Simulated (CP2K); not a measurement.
# Near-edge X-ray absorption of 2-acetylpyrrole by TDDFT, part 2 of 2

Where do the core excitations of 2-acetylpyrrole lie (C K edge), and which settings decide that?

CP2K 2026.2; core excitations of 2-acetylpyrrole by linear-response TDDFT with core-valence separation.

So far. Step 2 (Relaxing the start structure): The optimisation converged. Bond lengths (Å): C1–C2 1.524, C2–O3 1.237, C2–C4 1.462, C4–C5 1.397, C4–N8 1.391, C5–C6 1.411, C6–C7 1.392, C7–N8 1.368, C–H 1.084 to 1.101, N–H 1.013.

## (3) C K edge, PBEh(45%), aug-cc-pVDZ (continued)

Level of this step: core excitations by linear-response TDDFT with core-valence separation, all-electron GAPW, PBEh(45%) (CP2K).

247 basis functions. The leading line of an atom is its first one with 35 % of the strongest within 2.5 eV of its lowest line over the strength cut. The first lines with a strength over 0.0015, states within 0.01 eV together:

| atom | energy (eV) | states | strength, one atom |
| --- | --- | --- | --- |
| C1 (bonded to C and 3 H) | 283.77 | 1 | 0.0070 |
|  | 284.69 | 1 | 0.0244 |
|  | 284.88 | 1 | 0.0153 |
|  | 285.33 | 1 | 0.0076 |
|  | 285.49 | 1 | 0.0019 |
|  | 285.82 | 1 | 0.0036 |
|  | 286.40 | 2 | 0.0118 |
| C2 (bonded to 2 C and O) | 282.00 | 1 | 0.0635 |
|  | 287.56 | 1 | 0.0078 |
|  | 287.82 | 1 | 0.0024 |
|  | 288.19 | 1 | 0.0019 |
|  | 288.38 | 1 | 0.0018 |
|  | 288.53 | 1 | 0.0018 |
|  | 288.82 | 1 | 0.0025 |
| C4 (bonded to 2 C and N) | 282.18 | 1 | 0.0217 |
|  | 284.80 | 1 | 0.0336 |
|  | 284.99 | 1 | 0.0023 |
|  | 286.05 | 2 | 0.0047 |
|  | 286.47 | 1 | 0.0034 |
|  | 287.20 | 1 | 0.0105 |
|  | 287.44 | 2 | 0.0057 |
| C5 (bonded to 2 C and H) | 281.13 | 1 | 0.0440 |
|  | 284.33 | 1 | 0.0069 |
|  | 284.42 | 1 | 0.0023 |
|  | 284.86 | 1 | 0.0058 |
|  | 285.52 | 2 | 0.0045 |
|  | 285.94 | 1 | 0.0030 |
|  | 286.00 | 1 | 0.0017 |
| C6 (bonded to 2 C and H) | 282.32 | 1 | 0.0507 |
|  | 282.72 | 1 | 0.0027 |
|  | 284.11 | 1 | 0.0071 |
|  | 284.65 | 1 | 0.0034 |
|  | 285.49 | 1 | 0.0029 |
|  | 286.09 | 1 | 0.0025 |
|  | 286.64 | 1 | 0.0018 |
| C7 (bonded to C, N and H) | 282.24 | 1 | 0.0498 |
|  | 284.85 | 1 | 0.0109 |
|  | 285.27 | 1 | 0.0061 |
|  | 285.82 | 1 | 0.0028 |
|  | 286.28 | 1 | 0.0016 |
|  | 286.44 | 1 | 0.0022 |
|  | 287.18 | 1 | 0.0020 |

On this uncorrected scale the thresholds (GW2X ionisation energy less its shift, from the run below) lie at C1 286.2, C2 288.6, C4 286.9, C5 286.0, C6 286.0 and C7 287.2 eV; lines above them are discretised continuum.

Broadened with Gaussians of full width 0.5 eV, alike atoms added (oscillator strength per eV; rows of zeros left out):

| E (eV) | sum | C1 | C2 | C4 |
| --- | --- | --- | --- | --- |
| 280.50 | 0.001 | 0.000 | 0.000 | 0.000 |
| 280.75 | 0.017 | 0.000 | 0.000 | 0.000 |
| 281.00 | 0.069 | 0.000 | 0.000 | 0.000 |
| 281.25 | 0.070 | 0.000 | 0.000 | 0.000 |
| 281.50 | 0.027 | 0.000 | 0.008 | 0.000 |
| 281.75 | 0.078 | 0.000 | 0.061 | 0.006 |
| 282.00 | 0.228 | 0.000 | 0.118 | 0.029 |
| 282.25 | 0.279 | 0.000 | 0.058 | 0.038 |
| 282.50 | 0.134 | 0.000 | 0.007 | 0.013 |
| 282.75 | 0.024 | 0.000 | 0.000 | 0.001 |
| 283.00 | 0.003 | 0.000 | 0.000 | 0.000 |
| 283.25 | 0.001 | 0.001 | 0.000 | 0.000 |
| 283.50 | 0.006 | 0.006 | 0.000 | 0.000 |
| 283.75 | 0.017 | 0.013 | 0.000 | 0.000 |
| 284.00 | 0.024 | 0.008 | 0.000 | 0.000 |
| 284.25 | 0.037 | 0.007 | 0.000 | 0.002 |
| 284.50 | 0.090 | 0.037 | 0.000 | 0.024 |
| 284.75 | 0.169 | 0.068 | 0.000 | 0.064 |
| 285.00 | 0.122 | 0.045 | 0.000 | 0.044 |
| 285.25 | 0.058 | 0.023 | 0.000 | 0.009 |
| 285.50 | 0.043 | 0.016 | 0.000 | 0.001 |
| 285.75 | 0.036 | 0.010 | 0.000 | 0.004 |
| 286.00 | 0.042 | 0.009 | 0.000 | 0.011 |
| 286.25 | 0.052 | 0.018 | 0.000 | 0.012 |
| 286.50 | 0.059 | 0.023 | 0.000 | 0.009 |
| 286.75 | 0.059 | 0.016 | 0.001 | 0.007 |
| 287.00 | 0.078 | 0.022 | 0.001 | 0.016 |
| 287.25 | 0.113 | 0.040 | 0.006 | 0.028 |
| 287.50 | 0.144 | 0.049 | 0.017 | 0.030 |
| 287.75 | 0.133 | 0.032 | 0.017 | 0.031 |
| 288.00 | 0.107 | 0.017 | 0.010 | 0.023 |
| 288.25 | 0.126 | 0.020 | 0.009 | 0.019 |
| 288.50 | 0.108 | 0.015 | 0.010 | 0.014 |
| 288.75 | 0.077 | 0.004 | 0.010 | 0.014 |
| 289.00 | 0.081 | 0.005 | 0.012 | 0.022 |

## (4) GW2X correction, C K edge

Changed: GW2X switched on. The orbitals of the earlier run with this functional and basis are copied in, so most of the SCF is skipped.

run.inp

```
&GLOBAL
  PROJECT mol
  RUN_TYPE ENERGY
  PRINT_LEVEL LOW
  PREFERRED_DIAG_LIBRARY SCALAPACK
&END GLOBAL
&FORCE_EVAL
  &DFT
    BASIS_SET_FILE_NAME EMSL_BASIS_SETS
    POTENTIAL_FILE_NAME POTENTIAL
    AUTO_BASIS RI_XAS MEDIUM
    CHARGE 0
    &MGRID
      CUTOFF 300
      REL_CUTOFF 50
      NGRIDS 5
    &END MGRID
    &QS
      METHOD GAPW
    &END QS
    &POISSON
      PERIODIC NONE
      PSOLVER WAVELET
    &END POISSON
    &SCF
      SCF_GUESS RESTART
      EPS_SCF 1.0E-07
      MAX_SCF 60
    &END SCF
    &XC
      &XC_FUNCTIONAL
        &HYB_GGA_XC_PBEH
          _BETA 0.45
        &END HYB_GGA_XC_PBEH
      &END XC_FUNCTIONAL
      &HF
        FRACTION 0.45
        &MEMORY
          MAX_MEMORY 4800
        &END MEMORY
      &END HF
    &END XC
    &XAS_TDP
      &DONOR_STATES
        DEFINE_EXCITED BY_INDEX
        ATOM_LIST 1 2 4 5 6 7
        STATE_TYPES 1s 1s 1s 1s 1s 1s
        N_SEARCH 8
        LOCALIZE
      &END DONOR_STATES
      TAMM_DANCOFF T
      N_EXCITED 30
      GRID C 150 200
      &KERNEL
        RI_REGION 3
        &XC_FUNCTIONAL
          &HYB_GGA_XC_PBEH
            _BETA 0.45
          &END HYB_GGA_XC_PBEH
        &END XC_FUNCTIONAL
        &EXACT_EXCHANGE
          FRACTION 0.45
        &END EXACT_EXCHANGE
      &END KERNEL
      &GW2X
      &END GW2X
    &END XAS_TDP
    &LOCALIZE
    &END LOCALIZE
  &END DFT
  &SUBSYS
    &CELL
      ABC 15 15 15
      PERIODIC NONE
    &END CELL
    &TOPOLOGY
      &CENTER_COORDINATES
      &END CENTER_COORDINATES
    &END TOPOLOGY
    &COORD
      C    -2.352610    0.355006   -0.000736
      C    -1.308633   -0.690659   -0.372994
      O    -1.643644   -1.782202   -0.848114
      C     0.098769   -0.364991   -0.150159
      C     1.237496   -1.137242   -0.394336
      C     2.366573   -0.384422   -0.006271
      C     1.907532    0.840601    0.470343
      N     0.542664    0.841859    0.379011
      H    -3.346063   -0.042310   -0.230946
      H    -2.306305    0.599596    1.071451
      H    -2.202729    1.287834   -0.565636
      H     1.214562   -2.137305   -0.812151
      H     3.405500   -0.689751   -0.063036
      H     2.444775    1.696480    0.863185
      H    -0.057886    1.607507    0.660390
    &END COORD
    &KIND C
      BASIS_SET aug-cc-pVDZ
      POTENTIAL ALL
    &END KIND
    &KIND O
      BASIS_SET aug-cc-pVDZ
      POTENTIAL ALL
    &END KIND
    &KIND N
      BASIS_SET aug-cc-pVDZ
      POTENTIAL ALL
    &END KIND
    &KIND H
      BASIS_SET aug-cc-pVDZ
      POTENTIAL ALL
    &END KIND
  &END SUBSYS
&END FORCE_EVAL
```

Started as:

```
$ OMP_NUM_THREADS=2 cp2k.psmp -i run.inp -o run.out
```

Numbers of over 12 decimals in the logs are rounded to 6 here.

Output:

```text
 [... SCF ...]
 Total energy:                                              -362.477253
 [...]
  # Start of calculations for donor state of type 1s for atom   5 of kind C
    The following localized MO(s) have been associated with the donor state(s)
    based on the overlap with the components of a minimal STO basis:
                                             Spin   MO index     overlap(sum)
                                                1          7          0.97509
    The next best overlap for spin 1 is 0.00000 for MO with index    1
    Mulliken population analysis retricted to the associated MO(s) yields:
                                                  Spin  MO index     charge
                                                     1         7      0.973
    - GW2X correction for donor MO with spin  1 and MO index    7:
                             iteration                convergence (eV)
                                     1                       11.143596
                                     2                        2.143281
                                     3                        0.030386
                                     4                        0.000005
      Final GW2X shift for this donor MO (eV):   5.786227
    Calculations done:
    First singlet XAS excitation energy (eV):                286.914429
    Ionization potentials for XPS (GW2X):                    291.830370
  # Start of calculations for donor state of type 1s for atom   7 of kind C
    The following localized MO(s) have been associated with the donor state(s)
    based on the overlap with the components of a minimal STO basis:
                                             Spin   MO index     overlap(sum)
                                                1          4          0.98520
    The next best overlap for spin 1 is 0.00000 for MO with index    1
    Mulliken population analysis retricted to the associated MO(s) yields:
                                                  Spin  MO index     charge
                                                     1         4      0.984
    - GW2X correction for donor MO with spin  1 and MO index    4:
                             iteration                convergence (eV)
[...]
Final GW2X shift for this donor MO (eV):   5.580698
    Calculations done:
    First singlet XAS excitation energy (eV):                287.817773
    Ionization potentials for XPS (GW2X):                    292.771722
  # Computing the RI 3-center Exchange integrals for batch    2(/   3) of 2 atoms of kind: C
  # Start of calculations for donor state of type 1s for atom   4 of kind C
    The following localized MO(s) have been associated with the donor state(s)
    based on the overlap with the components of a minimal STO basis:
                                             Spin   MO index     overlap(sum)
[...]
The following localized MO(s) have been associated with the donor state(s)
    based on the overlap with the components of a minimal STO basis:
                                             Spin   MO index     overlap(sum)
[...]
The next best overlap for spin 1 is 0.00000 for MO with index    1
    Mulliken population analysis retricted to the associated MO(s) yields:
                                                  Spin  MO index     charge
[...]
- GW2X correction for donor MO with spin  1 and MO index    8:
                             iteration                convergence (eV)
[...]
Final GW2X shift for this donor MO (eV):   5.813719
    Calculations done:
    First singlet XAS excitation energy (eV):                288.135394
    Ionization potentials for XPS (GW2X):                    291.781863
  # Computing the RI 3-center Exchange integrals for batch    3(/   3) of 2 atoms of kind: C
  # Start of calculations for donor state of type 1s for atom   1 of kind C
    The following localized MO(s) have been associated with the donor state(s)
    based on the overlap with the components of a minimal STO basis:
                                             Spin   MO index     overlap(sum)
[...]
The next best overlap for spin 1 is 0.00000 for MO with index    1
    Mulliken population analysis retricted to the associated MO(s) yields:
                                                  Spin  MO index     charge
[...]
- GW2X correction for donor MO with spin  1 and MO index    6:
                             iteration                convergence (eV)
[...]
Final GW2X shift for this donor MO (eV):   6.349251
    Calculations done:
    First singlet XAS excitation energy (eV):                289.023022
    Ionization potentials for XPS (GW2X):                    292.545742
  # Start of calculations for donor state of type 1s for atom   2 of kind C
    The following localized MO(s) have been associated with the donor state(s)
    based on the overlap with the components of a minimal STO basis:
                                             Spin   MO index     overlap(sum)
                                                1          3          0.99166
    The next best overlap for spin 1 is 0.00000 for MO with index    1
    Mulliken population analysis retricted to the associated MO(s) yields:
                                                  Spin  MO index     charge
                                                     1         3      0.991
    - GW2X correction for donor MO with spin  1 and MO index    3:
                             iteration                convergence (eV)
[...]
3                        0.016156
                                     4                        0.000001
      Final GW2X shift for this donor MO (eV):   6.195927
    Calculations done:
    First singlet XAS excitation energy (eV):                288.190575
    Ionization potentials for XPS (GW2X):                    294.751392
  !===========================================================================!
  !     End of TDDFPT driven X-rays absorption spectroscopy calculations      !
  !===========================================================================!
 ENERGY| Total FORCE_EVAL ( QS ) energy [hartree]           -360.609981
```

Elapsed: 78 s, on 2 threads of Arm Neoverse V1, shared host; peak memory 3.9 GiB.

The closing ENERGY line (-360.610 Ha) differs from the SCF total energy (-362.477 Ha); it is printed after the GW2X step and isn't used here.

Against PBEh(45%) in aug-cc-pVDZ, the leading lines move by +6.35 eV (C1, to 291.04), +6.19 eV (C2, to 288.19), +5.33 eV (C4, to 287.51), +5.78 eV (C5, to 286.91), +5.81 eV (C6, to 288.13) and +5.58 eV (C7, to 287.82).

| atom | GW2X shift (eV) | core ionisation energy (eV) | leading line (eV) | term value (eV) |
| --- | --- | --- | --- | --- |
| C1 | 6.35 | 292.55 | 291.04 | 1.51 |
| C2 | 6.20 | 294.75 | 288.19 | 6.56 |
| C4 | 5.34 | 292.21 | 287.51 | 4.70 |
| C5 | 5.79 | 291.83 | 286.91 | 4.92 |
| C6 | 5.81 | 291.78 | 288.13 | 3.65 |
| C7 | 5.58 | 292.77 | 287.82 | 4.95 |

## (5) Another basis, C K edge

Changed: basis from aug-cc-pVDZ to 6-311G**.

run.inp

```
&GLOBAL
  PROJECT mol
  RUN_TYPE ENERGY
  PRINT_LEVEL LOW
  PREFERRED_DIAG_LIBRARY SCALAPACK
&END GLOBAL
&FORCE_EVAL
  &DFT
    BASIS_SET_FILE_NAME EMSL_BASIS_SETS
    POTENTIAL_FILE_NAME POTENTIAL
    AUTO_BASIS RI_XAS MEDIUM
    CHARGE 0
    &MGRID
      CUTOFF 300
      REL_CUTOFF 50
      NGRIDS 5
    &END MGRID
    &QS
      METHOD GAPW
    &END QS
    &POISSON
      PERIODIC NONE
      PSOLVER WAVELET
    &END POISSON
    &SCF
      SCF_GUESS ATOMIC
      EPS_SCF 1.0E-07
      MAX_SCF 60
    &END SCF
    &XC
      &XC_FUNCTIONAL
        &HYB_GGA_XC_PBEH
          _BETA 0.45
        &END HYB_GGA_XC_PBEH
      &END XC_FUNCTIONAL
      &HF
        FRACTION 0.45
        &MEMORY
          MAX_MEMORY 4800
        &END MEMORY
      &END HF
    &END XC
    &XAS_TDP
      &DONOR_STATES
        DEFINE_EXCITED BY_INDEX
        ATOM_LIST 1 2 4 5 6 7
        STATE_TYPES 1s 1s 1s 1s 1s 1s
        N_SEARCH 8
        LOCALIZE
      &END DONOR_STATES
      TAMM_DANCOFF T
      N_EXCITED 30
      GRID C 150 200
      &KERNEL
        RI_REGION 3
        &XC_FUNCTIONAL
          &HYB_GGA_XC_PBEH
            _BETA 0.45
          &END HYB_GGA_XC_PBEH
        &END XC_FUNCTIONAL
        &EXACT_EXCHANGE
          FRACTION 0.45
        &END EXACT_EXCHANGE
      &END KERNEL
    &END XAS_TDP
    &LOCALIZE
    &END LOCALIZE
  &END DFT
  &SUBSYS
    &CELL
      ABC 15 15 15
      PERIODIC NONE
    &END CELL
    &TOPOLOGY
      &CENTER_COORDINATES
      &END CENTER_COORDINATES
    &END TOPOLOGY
    &COORD
      C    -2.352610    0.355006   -0.000736
      C    -1.308633   -0.690659   -0.372994
      O    -1.643644   -1.782202   -0.848114
      C     0.098769   -0.364991   -0.150159
      C     1.237496   -1.137242   -0.394336
      C     2.366573   -0.384422   -0.006271
      C     1.907532    0.840601    0.470343
      N     0.542664    0.841859    0.379011
      H    -3.346063   -0.042310   -0.230946
      H    -2.306305    0.599596    1.071451
      H    -2.202729    1.287834   -0.565636
      H     1.214562   -2.137305   -0.812151
      H     3.405500   -0.689751   -0.063036
      H     2.444775    1.696480    0.863185
      H    -0.057886    1.607507    0.660390
    &END COORD
    &KIND C
      BASIS_SET 6-311G**
      POTENTIAL ALL
    &END KIND
    &KIND O
      BASIS_SET 6-311G**
      POTENTIAL ALL
    &END KIND
    &KIND N
      BASIS_SET 6-311G**
      POTENTIAL ALL
    &END KIND
    &KIND H
      BASIS_SET 6-311G**
      POTENTIAL ALL
    &END KIND
  &END SUBSYS
&END FORCE_EVAL
```

Output:

```text
 [... SCF ...]
 Total energy:                                              -362.511602
 [...]
  # Start of calculations for donor state of type 1s for atom   5 of kind C
    The following localized MO(s) have been associated with the donor state(s)
    based on the overlap with the components of a minimal STO basis:
                                             Spin   MO index     overlap(sum)
                                                1          7          0.99881
[...]
Mulliken population analysis retricted to the associated MO(s) yields:
                                                  Spin  MO index     charge
                                                     1         3      1.000
    Calculations done:
    First singlet XAS excitation energy (eV):                281.773278
  !===========================================================================!
  !     End of TDDFPT driven X-rays absorption spectroscopy calculations      !
  !===========================================================================!
 ENERGY| Total FORCE_EVAL ( QS ) energy [hartree]           -362.511602
```

Wall time 1.7 min (2 threads); peak memory 2.2 GiB.

Against PBEh(45%) in aug-cc-pVDZ, the leading lines move by +0.20 eV (C1, to 284.89), -0.23 eV (C2, to 281.77), -0.21 eV (C4, to 281.97), -0.22 eV (C5, to 280.91), -0.23 eV (C6, to 282.09) and -0.25 eV (C7, to 281.99); the strength of C1's goes from 0.0244 to 0.0399. The next line of C1 over the strength cut lies 0.31 eV higher, against 0.19.

| atom | energy (eV) | states | strength, one atom |
| --- | --- | --- | --- |
| C1 (bonded to C and 3 H) | 284.07 | 1 | 0.0131 |
|  | 284.89 | 1 | 0.0399 |
|  | 285.20 | 1 | 0.0366 |
|  | 286.12 | 1 | 0.0031 |
| C2 (bonded to 2 C and O) | 281.77 | 1 | 0.0649 |
|  | 287.45 | 1 | 0.0098 |
|  | 288.82 | 2 | 0.0048 |
|  | 289.16 | 1 | 0.0089 |
| C4 (bonded to 2 C and N) | 281.97 | 1 | 0.0226 |
|  | 284.74 | 1 | 0.0347 |
|  | 285.58 | 1 | 0.0068 |
|  | 286.11 | 1 | 0.0049 |
| C5 (bonded to 2 C and H) | 280.91 | 1 | 0.0455 |
|  | 284.22 | 1 | 0.0075 |
|  | 285.02 | 1 | 0.0115 |
|  | 285.78 | 1 | 0.0118 |
| C6 (bonded to 2 C and H) | 282.09 | 1 | 0.0509 |
|  | 282.51 | 1 | 0.0042 |
|  | 284.58 | 1 | 0.0177 |
|  | 285.56 | 1 | 0.0053 |
| C7 (bonded to C, N and H) | 281.99 | 1 | 0.0514 |
|  | 285.17 | 1 | 0.0061 |
|  | 285.20 | 1 | 0.0210 |
|  | 286.44 | 1 | 0.0071 |

## (6) The C K edge level by level

| level | exact exchange (%) | C1 (eV) | C2 (eV) | C4 (eV) | C5 (eV) | C6 (eV) | C7 (eV) |
| --- | --- | --- | --- | --- | --- | --- | --- |
| PBEh(45%) | 45 | 284.69* | 282.00 | 282.18 | 281.13 | 282.32 | 282.24 |
| PBEh(45%) + GW2X | 45 | 291.04* | 288.19 | 287.51 | 286.91 | 288.13 | 287.82 |

Leading lines; a star marks one with a weaker line over the strength cut below it.

## (7) What came out

```
C 1s ionisation energy, PBEh(45%) + GW2X  : C1 292.55, C2 294.75, C4 292.21, C5 291.83, C6 291.78 and C7 292.77 eV
C K edge, leading lines, PBEh(45%) + GW2X : C1 291.04 eV, C2 288.19 eV, C4 287.51 eV, C5 286.91 eV, C6 288.13 eV and C7 287.82 eV
```

**Reading.** At PBEh(45%) + GW2X the leading lines run from C5 (bonded to 2 C and H) to C1 (bonded to C and 3 H) over 4.13 eV. Lines are vertical, at one geometry, with no vibrational structure. GW2X ionisation energies and lines can be off by 1 to 2 eV either way, and a good line position may hide errors that cancel. These values hold no scalar relativity, about 0.1 eV for C 1s. Rydberg lines, and the discretised continuum above threshold, depend on the basis and the box.

[Banner, clock and machine lines of the logs are left out without a mark of their own.]

[Logs are printed without paths, hosts, clocks, repeated set-up lines and the standing remarks that a program may print on its own settings, such as how far it seeks lower states.]

[Hosts, paths, dates, database ids (printed as entryN), source tags and the programs' standing remarks are cut or masked in the printed files.]
